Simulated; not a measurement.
**Band extrema and thermoelectric coefficients of GaAs (2H polytype, cell built by hand)**

How do electrons and holes move in GaAs (2H polytype, cell built by hand)? Find the band edges, their curvature and the transport coefficients against doping.

Main program and level: unnamed code; DFT r2SCAN, scalar-relativistic, plane waves, PAW; PAW set soft_1.

## (1) The starting structure

It takes space group P6_3mc (No. 186, hexagonal). The conventional cell has a = 3.998 Å, b = 3.998 Å, c = 6.529 Å, α = 90.00°, β = 90.00°, γ = 120.00°. Nearest to Ga lie 4 As at 2.45 Å. Nearest to As lie 4 Ga at 2.45 Å. Farther neighbours are not listed.

## (2) A first look on a coarse mesh

A coarse mesh with broad smearing shows cheaply whether there is a gap and how far the cell is from rest. The later settings follow from it.

File input.yaml:

```yaml
crystal:
  lattice:
    - [3.998, 0.0, 0.0]
    - [-1.999, 3.46237, 0.0]
    - [0.0, 0.0, 6.528707]
  atoms:
    - { symbol: Ga, position: [0.333333, 0.666667, 0.0] }
    - { symbol: Ga, position: [0.666667, 0.333333, 0.5] }
    - { symbol: As, position: [0.333333, 0.666667, 0.375] }
    - { symbol: As, position: [0.666667, 0.333333, 0.875] }
kpoints:
  mp_grid: { grid: [6, 6, 4] }
hamiltonian:
  xc: r2scan
  pseudopotentials: { kind: paw, paw: { folder: soft_1 } }
scf:
  occupations: { method: gaussian, width: 0.1 }
output:
  forces: true
  stress: true
  eigenvalues: true
```

Started as:

```
dft run input.yaml --threads 4 --pin off --max-ram 9216MiB --backend cpu --events-out ev --progress --plain --runs-dir out
```

Numbers of over 12 decimals in the logs are rounded to 6 here.

Log:

```text
Warning: the atoms were moved onto the symmetric positions of the space group found under crystal.symmetry.tolerance 1.0e-5 (fractional; no operation is sought that the atoms, as they stand in a round, miss by more than twice it, and no atom is moved by as much as it), and the run uses the moved positions. Before a round's move an operation carried an atom to 4.00e-6 Å from where it should land, the largest such dist [...]
Engine: dft, x86_64-unknown-linux-gnu
Pseudopotentials: kind: paw
Pseudopotential: Ga, paw, valence charge 13, recommended cutoff 500 eV (meta_gga), soft_1/Ga.paw
Pseudopotential: As, paw, valence charge 15, recommended cutoff 500 eV (meta_gga), soft_1/As.paw
Functional definition: r2SCAN
  parameter k0 = 0.174
  parameter k1 = 0.065
  parameter a1 = 4.9479
  exchange = r2scan_x(k0 = k0, k1 = k1, a1 = a1)
  correlation = r2scan_c
Crystal: 4 atoms, lattice volume = 90.374 Å³
Basis set: ecut = 500 eV, 2297 PW (Γ), exchange–correlation on 120×120×192 points (64 copies of the dense FFT grid, shifted against one another)
Bands: 34, of which v1, the nominal top of the filled ones, is band 28 counted from 1 (27 counted from 0)
Symmetry: 12 space group operations
Space group: P63mc (ITA 186), of the structure as read, at distance tolerance 4.5e-5 Å
k-points: 21 of 144 (time reversal used)
Non-local potential: Ga, projectors of the file, l = 0: 2, l = 1: 2, l = 2: 3, l = 3: 1
Non-local potential: As, projectors of the file, l = 0: 2, l = 1: 2, l = 2: 3, l = 3: 1
PAW form: soft (Blöchl's): semilocal exchange-correlation on the pseudo side does not see the compensation charge
PAW frozen core: Ga, regenerated for the run's functional (the file was generated under x = pbe(κ = 0.804, μ = 0.219515), c = pbe(β = 0.066725))
PAW frozen core: As, regenerated for the run's functional (the file was generated under x = pbe(κ = 0.804, μ = 0.219515), c = pbe(β = 0.066725))
PAW one-centre angular grid: Ga, 590 points (default); XC on 160 Gauss nodes
PAW one-centre angular grid: As, 590 points (default); XC on 160 Gauss nodes
Initial density: superposition of atomic densities (chi_scale 0.1, normalization cell, long waves kept (reshape's long-wave potential 0.00 eV rms))
Initial wavefunctions: pseudopotential atomic-orbital guess
Functional: x = r2scan, c = r2scan; τ floored in thin density (d = 2e-4 eV/Å³)
iter 1 solved again at ethr=2.05e-3 eV; its pass at ethr=3.10e-3 eV (dr2=1.15e0 eV) is discarded
SCF iter   1: F=—  HF=-17311.473419 eV  |F-HF|=—  |Δ(HF+E_count)|=         —  Δρ=4.94e-2  dr2=1.15e0  dr2_τ=1.15e-2  ethr=2.05e-3  ⟨swp⟩=1.0  Hψ=3699  notcnv=0
preconditioner: auto → Resta (q_TF=auto, 2.519 Å⁻¹)  ε∞=3.2  [insulator: Δε(μ)=0.881 eV  Ē_g=15.703 eV  σ=0.100 eV  W_gap=1.00  n_scr=22 (ndim 8)  ℏωp=23.4 eV  f_vac=0.014  D(μ)=0.00/eV (n_scr^D=0)  ε∞_Penn≈3.2]
SCF iter   2: F=—  HF=-17311.483450 eV  |F-HF|=—  |Δ(HF+E_count)|=   1.00e-2  Δρ=2.69e-2  dr2=3.97e-1  dr2_τ=1.76e-3  ethr=2.05e-3  ⟨swp⟩=2.0  Hψ=840  notcnv=0
SCF iter   3: F=—  HF=-17311.499260 eV  |F-HF|=—  |Δ(HF+E_count)|=   1.58e-2  Δρ=5.37e-3  dr2=2.64e-2  dr2_τ=3.48e-4  ethr=7.09e-4  ⟨swp⟩=2.1  Hψ=1174  notcnv=0
SCF iter   4: F=—  HF=-17311.475380 eV  |F-HF|=—  |Δ(HF+E_count)|=   2.39e-2  Δρ=2.48e-3  dr2=4.51e-3  dr2_τ=3.37e-5  ethr=4.72e-5  ⟨swp⟩=2.1  Hψ=1377  notcnv=0
SCF iter   5: F=—  HF=-17311.477311 eV  |F-HF|=—  |Δ(HF+E_count)|=   1.93e-3  Δρ=5.77e-4  dr2=1.94e-4  dr2_τ=7.17e-6  ethr=8.05e-6  ⟨swp⟩=2.0  Hψ=1098  notcnv=0
SCF iter   6: F=—  HF=-17311.477101 eV  |F-HF|=—  |Δ(HF+E_count)|=   2.09e-4  Δρ=2.35e-4  dr2=2.95e-5  dr2_τ=6.45e-7  ethr=3.46e-7  ⟨swp⟩=2.0  Hψ=1302  notcnv=0
SCF iter   7: F=—  HF=-17311.477125 eV  |F-HF|=—  |Δ(HF+E_count)|=   2.40e-5  Δρ=8.04e-5  dr2=5.07e-6  dr2_τ=5.97e-8  ethr=5.26e-8  ⟨swp⟩=2.0  Hψ=1302  notcnv=0
SCF iter   8: F=—  HF=-17311.477131 eV  |F-HF|=—  |Δ(HF+E_count)|=   5.96e-6  Δρ=1.55e-5  dr2=2.22e-7  dr2_τ=3.30e-9  ethr=9.05e-9  ⟨swp⟩=2.0  Hψ=1092  notcnv=0
SCF iter   9: F=-17311.477132 eV  HF=-17311.477132 eV  |F-HF|=5.81e-9  |Δ(HF+E_count)|=   1.71e-7  Δρ=3.59e-6  dr2=8.25e-9  dr2_τ=1.16e-10  ethr=1.79e-10  ⟨swp⟩=5.0  Hψ=2917  notcnv=0
SCF 1 converged in 9 iterations: F = -17311.477132 eV  dr2 = 8.25e-9
  greatest PAW one-centre occupation: 0.999 electrons in one spin orbital (limit 2), on the As atom at site 2 (counted from 0), in its partial waves of l = 2
SCF converged after 9 iterations
Free energy (F): -17311.477132 eV
Harris-Foulkes:  -17311.477132 eV  (|F-HF|=5.81e-9)
Internal energy: -17311.477132 eV  (E = F + TS)
E sigma→0 (E₀):  -17311.477132 eV
Fermi energy:    8.268001 eV
--- Per-component energies (eV) ---
  E_band       = -676.814205
  E_kinetic    = 418.100078
  E_local      = -7338.589112  (includes V_loc(G=0)·N_el)
  E_nonlocal   = -968.106654
  E_hartree    = 4280.647623
  E_xc         = -247.268381
  E_vxc        = -272.049059  (∫ρ·V_xc dr)
  E_paw        = -8062.751274  (= ΣΔE_a)
  E_vpaw       = -1091.704256  (= ΣTr[D̂ρ^β])
  E_aug_tail   = 0.000108  (compensation charges beyond the density's cutoff)
  E_vtau       = 14.235529  (kinetic-family band-sum trace: ∫τ·v_τ [+ j·A + Jᵃ·Aᵃ] dr)
  E_ewald      = -5389.288601
  E_core_change = -4.220919  (= ΣΔE_core)
  E_smearing   = -0.000000  (= −TS)
  E_closure    = 0.000000  (closes the sum)
  Σ components = -17311.477132   (vs F -17311.477132, Δ=0.00e0)
--- Forces (eV/Å), atoms counted from 1 ---
  atom   1  Ga    -0.00000000    -0.00000000    -0.00459877
  atom   2  Ga     0.00000000     0.00000000    -0.00459877
  atom   3  As     0.00000000     0.00000000     0.00459811
  atom   4  As    -0.00000000    -0.00000000     0.00459811
  max |Σ_I F_I| component: 1.33e-6 eV/Å
--- Stress (GPa, compression-positive) ---
        0.054843       0.000000      -0.000000
        0.000000       0.054843       0.000000
       -0.000000       0.000000       1.299840
  P = ⅓ Tr σ = 0.4698 GPa (4.698 kbar)
--- Band table (eV; the first three rows and the last of 21) ---
  k-point 0: bands = [... 24 lower, 6.4219, 7.6334, 7.7584, 7.7584, 8.7709, 8.8214, 11.5249, 11.5249, ... 2 higher]
  k-point 1: bands = [... 24 lower, 6.5779, 6.5779, 7.5065, 7.5065, 8.9790, 9.9615, 11.7706, 11.7706, ... 2 higher]
  k-point 2: bands = [... 24 lower, 6.9977, 6.9977, 6.9977, 6.9977, 9.5543, 9.5543, 12.3857, 12.3857, ... 2 higher]
  k-point 20: bands = [... 24 lower, 3.7897, 3.7897, 5.9839, 5.9839, 10.2555, 10.2555, 12.9255, 12.9255, ... 2 higher]
```

Run time: 8.7 s. Hardware: 4 threads of Intel Xeon Platinum 8259CL at 2.50GHz (Skylake/Cascade Lake), shared host; peak memory 0.71 GiB; 19 s of CPU time.

This step gave:

* free energy: -17311.4771 eV
* pressure: 0.4698 GPa
* energy per atom: -4327.8693 eV
* volume per atom: 22.59 Å³/atom
* VBM k: 0, 0, 0
* CBM k: 0, 0, 0
* gap on the ground-state mesh: 1.013 eV
* direct gap on the ground-state mesh: 1.013 eV

The cell starts near rest (0.5 GPa), and the mesh shows a gap of 1.01 eV.

## (3) Relaxing the structure

Gaps and masses hang on the geometry, which is therefore relaxed at this level first.

input.yaml, the sections that differ from step 2:

```yaml
kpoints:
  mp_grid: { grid: [9, 9, 4] }
scf:
  occupations: { method: gaussian, width: 0.02 }
output:
  forces: true
  stress: true
  eigenvalues: true
  write_density: true
  write_potential: true
  elf: true
  volumetric_format: npy
relax:
  adjacent_minimum: "off"
  f_tol: 0.005
  max_steps: 80
  cell: { stress_tol: 0.05 }
# crystal, hamiltonian: as in step 2
```

Log:

```text
[...]
Crystal: 4 atoms, lattice volume = 90.374 Å³
Basis set: ecut = 500 eV, 2297 PW (Γ), exchange–correlation on 120×120×192 points (64 copies of the dense FFT grid, shifted against one another)
Bands: 34, of which v1, the nominal top of the filled ones, is band 28 counted from 1 (27 counted from 0)
Symmetry: 12 space group operations
[...]
k-points: 36 of 324 (time reversal used)
[...]
SCF iter   9: F=-17311.495650 eV  HF=-17311.495650 eV  |F-HF|=3.70e-9  |Δ(HF+E_count)|=   1.86e-7  Δρ=3.52e-6  dr2=7.67e-9  dr2_τ=1.06e-10  ethr=1.79e-10  ⟨swp⟩=9.1  Hψ=7601  notcnv=0
SCF 1 converged in 9 iterations: F = -17311.495650 eV  dr2 = 7.67e-9
[...]
relax step   1: F+E_penalty+E_count = -17311.49564991 eV  Δ(F+E_penalty+E_count) = +0.000e0 eV  max|allowed force component| = 6.186e-3 eV/Å  Δτ_max = 0.0000 Å  P = +0.465 GPa  Ω = 90.374 Å³  (9 SCF iters, dr2 threshold 1.00e-7 eV, accepted)
Crystal: 4 atoms, lattice volume = 90.879 Å³
Basis set: ecut = 500 eV, 2311 PW (Γ), exchange–correlation on 120×120×192 points (64 copies of the dense FFT grid, shifted against one another)
[...]
SCF iter   6: F=-17311.497582 eV  HF=-17311.497582 eV  |F-HF|=7.28e-10  |Δ(HF+E_count)|=   3.33e-7  Δρ=9.16e-6  dr2=1.02e-7  dr2_τ=9.56e-10  ethr=7.14e-10  ⟨swp⟩=9.0  Hψ=8753  notcnv=0
SCF 2 converged in 6 iterations: F = -17311.497582 eV  dr2 = 1.02e-7
relax step   2: F+E_penalty+E_count = -17311.49758224 eV  Δ(F+E_penalty+E_count) = -1.932e-3 eV  max|allowed force component| = 6.230e-2 eV/Å  Δτ_max = 0.0093 Å  P = +0.020 GPa  Ω = 90.879 Å³  energy of the carried Pulay correction = -1.277e-4 eV  (6 SCF iters, dr2 threshold 4.00e-7 eV, accepted)
Crystal: 4 atoms, lattice volume = 90.883 Å³
[...]
SCF iter   5: F=-17311.498784 eV  HF=-17311.498784 eV  |F-HF|=8.12e-8  |Δ(HF+E_count)|=   1.78e-7  Δρ=5.20e-6  dr2=3.33e-8  dr2_τ=5.90e-10  ethr=4.33e-10  ⟨swp⟩=8.9  Hψ=9269  notcnv=0
SCF 3 converged in 5 iterations: F = -17311.498784 eV  dr2 = 3.33e-8
[...]
relax step   3: F+E_penalty+E_count = -17311.49878365 eV  Δ(F+E_penalty+E_count) = -1.201e-3 eV  max|allowed force component| = 1.532e-2 eV/Å  Δτ_max = 0.0048 Å  P = +0.032 GPa  Ω = 90.883 Å³  energy of the carried Pulay correction = -1.287e-4 eV  (5 SCF iters, dr2 threshold 2.43e-7 eV, accepted)
[...]
relax step   4: F+E_penalty+E_count = -17311.49880177 eV  Δ(F+E_penalty+E_count) = -1.812e-5 eV  max|allowed force component| = 4.641e-3 eV/Å  Δτ_max = 0.0006 Å  P = +0.005 GPa  Ω = 90.918 Å³  energy of the carried Pulay correction = -1.375e-4 eV  (5 SCF iters, dr2 threshold 1.87e-8 eV, accepted)
Basis set: ecut = 500 eV, 2311 PW (Γ), exchange–correlation on 120×120×200 points (64 copies of the dense FFT grid, shifted against one another)
[...]
SCF iter   5: F=-17311.498947 eV  HF=-17311.498947 eV  |F-HF|=7.28e-12  |Δ(HF+E_count)|=   1.92e-9  Δρ=1.68e-7  dr2=1.55e-11  dr2_τ=5.53e-13  ethr=1.00e-12  ⟨swp⟩=6.0  Hψ=5498  notcnv=0
SCF 5 converged in 5 iterations: F = -17311.498947 eV  dr2 = 1.55e-11
relax step   5: F+E_penalty+E_count = -17311.49894708 eV  Δ(F+E_penalty+E_count) = -1.453e-4 eV  max|allowed force component| = 4.640e-3 eV/Å  Δτ_max = 0.0000 Å  P = +0.007 GPa  Ω = 90.918 Å³  stress off target by 3.59e-2 GPa  SCF on the basis re-selected at this cell (its energy is not comparable with the rows above)  (5 SCF iters)
basis re-selected at this cell: Δ(F+E_penalty+E_count) = -1.453e-4 eV, ΔP = +0.001 GPa vs the last step (what re-selecting the basis moved, of the pressure what is left beyond the Pulay correction that the steps carried, after the strain that the cell walked since its last selection, with what the two solves' SCF thresholds leave and, on support functions, any second-order correction that the steps lacked; it is no measure of the basis error at this ecutwfc). The dense FFT grid was sized anew with the basis: this SCF ran on 30×30×50 points, the steps before it on 30×30×48, so part of this shift can come from that change (see relax.cell in the input reference). [rest of the remark cut]
SCF converged after 5 iterations
Free energy (F): -17311.498947 eV
[...]
Internal energy: -17311.498947 eV  (E = F + TS)
E sigma→0 (E₀):  -17311.498947 eV
Fermi energy:    8.182359 eV
[...]
--- Forces (eV/Å), atoms counted from 1 ---
  atom   1  Ga    -0.00000000    -0.00000000    -0.00464015
  atom   2  Ga     0.00000000     0.00000000    -0.00464015
  atom   3  As    -0.00000000     0.00000000     0.00463946
  atom   4  As    -0.00000000     0.00000000     0.00463946
  max |Σ_I F_I| component: 1.38e-6 eV/Å
--- Stress (GPa, compression-positive) ---
       -0.007923       0.000000      -0.000000
        0.000000      -0.007923       0.000000
        0.000000       0.000000       0.035858
  P = ⅓ Tr σ = 0.0067 GPa (0.067 kbar)
--- Band table (eV; the first three rows and the last of 36) ---
  k-point 0: bands = [... 24 lower, 6.4008, 7.5017, 7.6945, 7.6945, 8.6699, 8.7827, 11.4865, 11.4865, ... 2 higher]
  k-point 1: bands = [... 24 lower, 6.5523, 6.5523, 7.4516, 7.4516, 8.9824, 9.8716, 11.7298, 11.7298, ... 2 higher]
  k-point 2: bands = [... 24 lower, 6.9595, 6.9595, 6.9595, 6.9595, 9.5293, 9.5293, 12.3362, 12.3362, ... 2 higher]
  k-point 35: bands = [... 24 lower, 3.7373, 3.7373, 5.8730, 5.8730, 10.1076, 10.1076, 12.7766, 12.7766, ... 2 higher]
--- Relaxed structure (4 steps of the walk, 4 accepted, 1 SCFs on fresh bases) ---
  F+E_penalty+E_count = -17311.49894708 eV   max|allowed force component| = 4.640e-3 eV/Å   (the final SCF, on the basis selected at the relaxed cell)
  cell:  # Å, volume = 90.9185 Å³
    - [3.993138, 0, 3.766008084304174e-18]
    - [-1.996569, 3.458159, -1.8830040421520883e-18]
    - [6.1498653814788496e-18, 0, 6.584045]
  atoms:
    - { symbol: Ga, position: [0.333333, 0.666667, 0.000599727] }
    - { symbol: Ga, position: [0.666667, 0.333333, 0.500600] }
    - { symbol: As, position: [0.333333, 0.666667, 0.374400] }
    - { symbol: As, position: [0.666667, 0.333333, 0.874400] }
```

Elapsed: 29 s, on 4 threads; peak memory 0.8 GiB; 1.8 min of CPU time.

Step by step:

| step | energy less that of the first step (eV) | largest force component (eV/Å) | pressure (GPa) | volume (Å³) |
| --- | --- | --- | --- | --- |
| 1 | 0.0000 | 0.0062 | 0.46 | 90.37 |
| 2 | -0.0019 | 0.0623 | 0.02 | 90.88 |
| 3 | -0.0031 | 0.0153 | 0.03 | 90.88 |
| 4 | -0.0032 | 0.0046 | 0.01 | 90.92 |
| 5* | -0.0033 | 0.0046 | 0.01 | 90.92 |

Relaxation steps marked * repeat the geometry before them on a plane-wave basis chosen anew for their cell, so energy and pressure can jump there.

The run keeps the 12 symmetry operations that it works with, so distortions that break them were not tested.

| conventional cell, symmetrised | before | after | change |
| --- | --- | --- | --- |
| a (Å) | 3.998 | 3.993 | -0.1 % |
| b (Å) | 3.998 | 3.993 | -0.1 % |
| c (Å) | 6.529 | 6.584 | +0.8 % |
| volume (Å³/atom) | 22.59 | 22.73 | +0.6 % |

The relaxed structure:

```xyz
4
Lattice="3.9931 0.0000 0.0000 -1.9966 3.4582 0.0000 0.0000 0.0000 6.5840" Properties=species:S:1:pos:R:3 pbc="T T T"
Ga    0.0000    2.3054    0.0039
Ga    1.9966    1.1527    3.2960
As    0.0000    2.3054    2.4651
As    1.9966    1.1527    5.7571
```

This step gave:

* free energy: -17311.4989 eV
* pressure: 0.006671 GPa
* energy per atom: -4327.8747 eV
* volume per atom: 22.73 Å³/atom
* gap on the ground-state mesh: 0.9754 eV
* direct gap on the ground-state mesh: 0.9754 eV

Valence density in the ac plane at fractional y = 0.333, with atoms of Ga and As within 0.2 Å of it. It is the smooth field of the valence electrons, not physical close to the nuclei.

Ten steps, logarithmic in the rise over the least value, from '_' (0 e/Å³) to '@' (35 e/Å³), each cell a mean:
```
..________....::--++==::....
..________....--**%%##++::..
__________..::==%%@@@@**::..
__________....==##%%%%++::..
____________..::==++==--....
____________....::::::....__
______________..........____
______________..........____
______________..::::::....__
____________..::==**++--..__
____________..==##@@%%++::..
__________....==##@@@@++::..
..............--++##**==....
................::----::....
__........______........____
____________________________
____________________________
____________________________
____________________________
____________________________
____________________________
________________......______
____________................
```
Columns run along a (4.0 Å), rows up along c (6.6 Å). Atoms in or near the plane, at fractional coordinates: Ga at (0.67, 0.50), As at (0.67, 0.87).

ELF in the ac plane at fractional y = 0.333, with atoms of Ga and As within 0.2 Å of it. It is the smooth field of the valence electrons, not physical close to the nuclei.

Ten even steps from '0' (0.03) to '9' (0.78), each cell a mean:
```
64335898645799
74346996312589
74236885100478
63125786211578
52013677655777
31002578999886
10001368999975
10000245666553
10001233323332
32223322100223
55555431000123
77777531000124
88778642100135
88778753212246
77777753222346
66666643222245
45665321101123
34543210000001
23332100000000
12222110111001
22222233444332
43223567767765
53234788777887
```
Columns run along a (4.0 Å), rows up along c (6.6 Å). Atoms in or near the plane, at fractional coordinates: Ga at (0.67, 0.50), As at (0.67, 0.87).

Electrostatic potential energy in the ac plane at fractional y = 0.333, with atoms of Ga and As within 0.2 Å of it. With pseudopotentials it is smooth inside the atoms' cores, unlike the true potential.

Ten even steps from '0' (-8 eV) to '9' (32 eV), each cell a mean:
```
33333320011013
33333310476102
34444301798302
44444300586202
44444320021013
44444431000134
44444443222334
44444443222234
44444431121123
44444322587313
44444314999612
34444314999612
33333312688412
33333321232123
33333433211234
43334444333344
44444444444444
44444444444444
44444444444444
44444444444444
44334444444444
33333443333344
33333332000133
```
Columns run along a (4.0 Å; values clipped at the 3rd and 97th percentile), rows up along c (6.6 Å). Atoms in or near the plane, at fractional coordinates: Ga at (0.67, 0.50), As at (0.67, 0.87).

## (4) Tight relaxation

The runs that follow take small differences, which need a base closer to rest than an ordinary relaxation gives.

File input.yaml:

```yaml
crystal:
  lattice:
    - [3.9931383212, 0.0, 0.0]
    - [-1.9965691606, 3.458159227, 0.0]
    - [0.0, 0.0, 6.5840448342]
  atoms:
    - { symbol: Ga, position: [0.3333333333, 0.6666666667, 0.0005997267] }
    - { symbol: Ga, position: [0.6666666667, 0.3333333333, 0.5005997267] }
    - { symbol: As, position: [0.3333333333, 0.6666666667, 0.3744002733] }
    - { symbol: As, position: [0.6666666667, 0.3333333333, 0.8744002733] }
kpoints:
  mp_grid: { grid: [9, 9, 4] }
hamiltonian:
  xc: r2scan
  pseudopotentials: { kind: paw, paw: { folder: soft_1 } }
scf:
  occupations: { method: fixed }
output:
  forces: true
  stress: true
  eigenvalues: true
relax:
  adjacent_minimum: "off"
  f_tol: 0.001
  max_steps: 60
  cell: { stress_tol: 0.01 }
```

Log:

```text
[...]
Crystal: 4 atoms, lattice volume = 90.918 Å³
Basis set: ecut = 500 eV, 2311 PW (Γ), exchange–correlation on 120×120×200 points (64 copies of the dense FFT grid, shifted against one another)
Bands: 34, of which v1, the nominal top of the filled ones, is band 28 counted from 1 (27 counted from 0)
Symmetry: 12 space group operations
[...]
--- Relaxed structure (3 steps of the walk, 3 accepted, 1 SCFs on fresh bases) ---
[...]
cell:  # Å, volume = 90.9273 Å³
    - [3.993078, 0, 0]
    - [-1.996539, 3.458107, 0]
    - [0, 0, 6.584884]
  atoms:
    - { symbol: Ga, position: [0.333333, 0.666667, 0.000567703] }
    - { symbol: Ga, position: [0.666667, 0.333333, 0.500568] }
    - { symbol: As, position: [0.333333, 0.666667, 0.374432] }
    - { symbol: As, position: [0.666667, 0.333333, 0.874432] }
[key lines of the parts left out:]
SCF converged after 4 iterations
Free energy (F): -17311.498949 eV
Fermi energy:    7.692610 eV
P = ⅓ Tr σ = 0.0001 GPa (0.001 kbar)
```

Run time: 21 s. Hardware: 4 threads; peak memory 0.81 GiB; 78 s of CPU time.

Little changed from the start: no atom moved by 0.005 Å and no cell edge by 0.1 %.

Numbers from this step:

| Quantity | Value |
| --- | --- |
| pressure | 6.74e-5 GPa |
| gap on the ground-state mesh | 0.9750 eV |
| direct gap on the ground-state mesh | 0.9750 eV |

[end of part 1 of 3]

[Launcher and loader lines and one remark on files are left out of these logs.]

[Logs are printed without paths, hosts, clocks, repeated set-up lines and the standing remarks that a program may print on its own settings, such as how far it seeks lower states.]

[Hosts, paths, dates, database ids (printed as entryN), source tags and the programs' standing remarks are cut or masked in the printed files.]
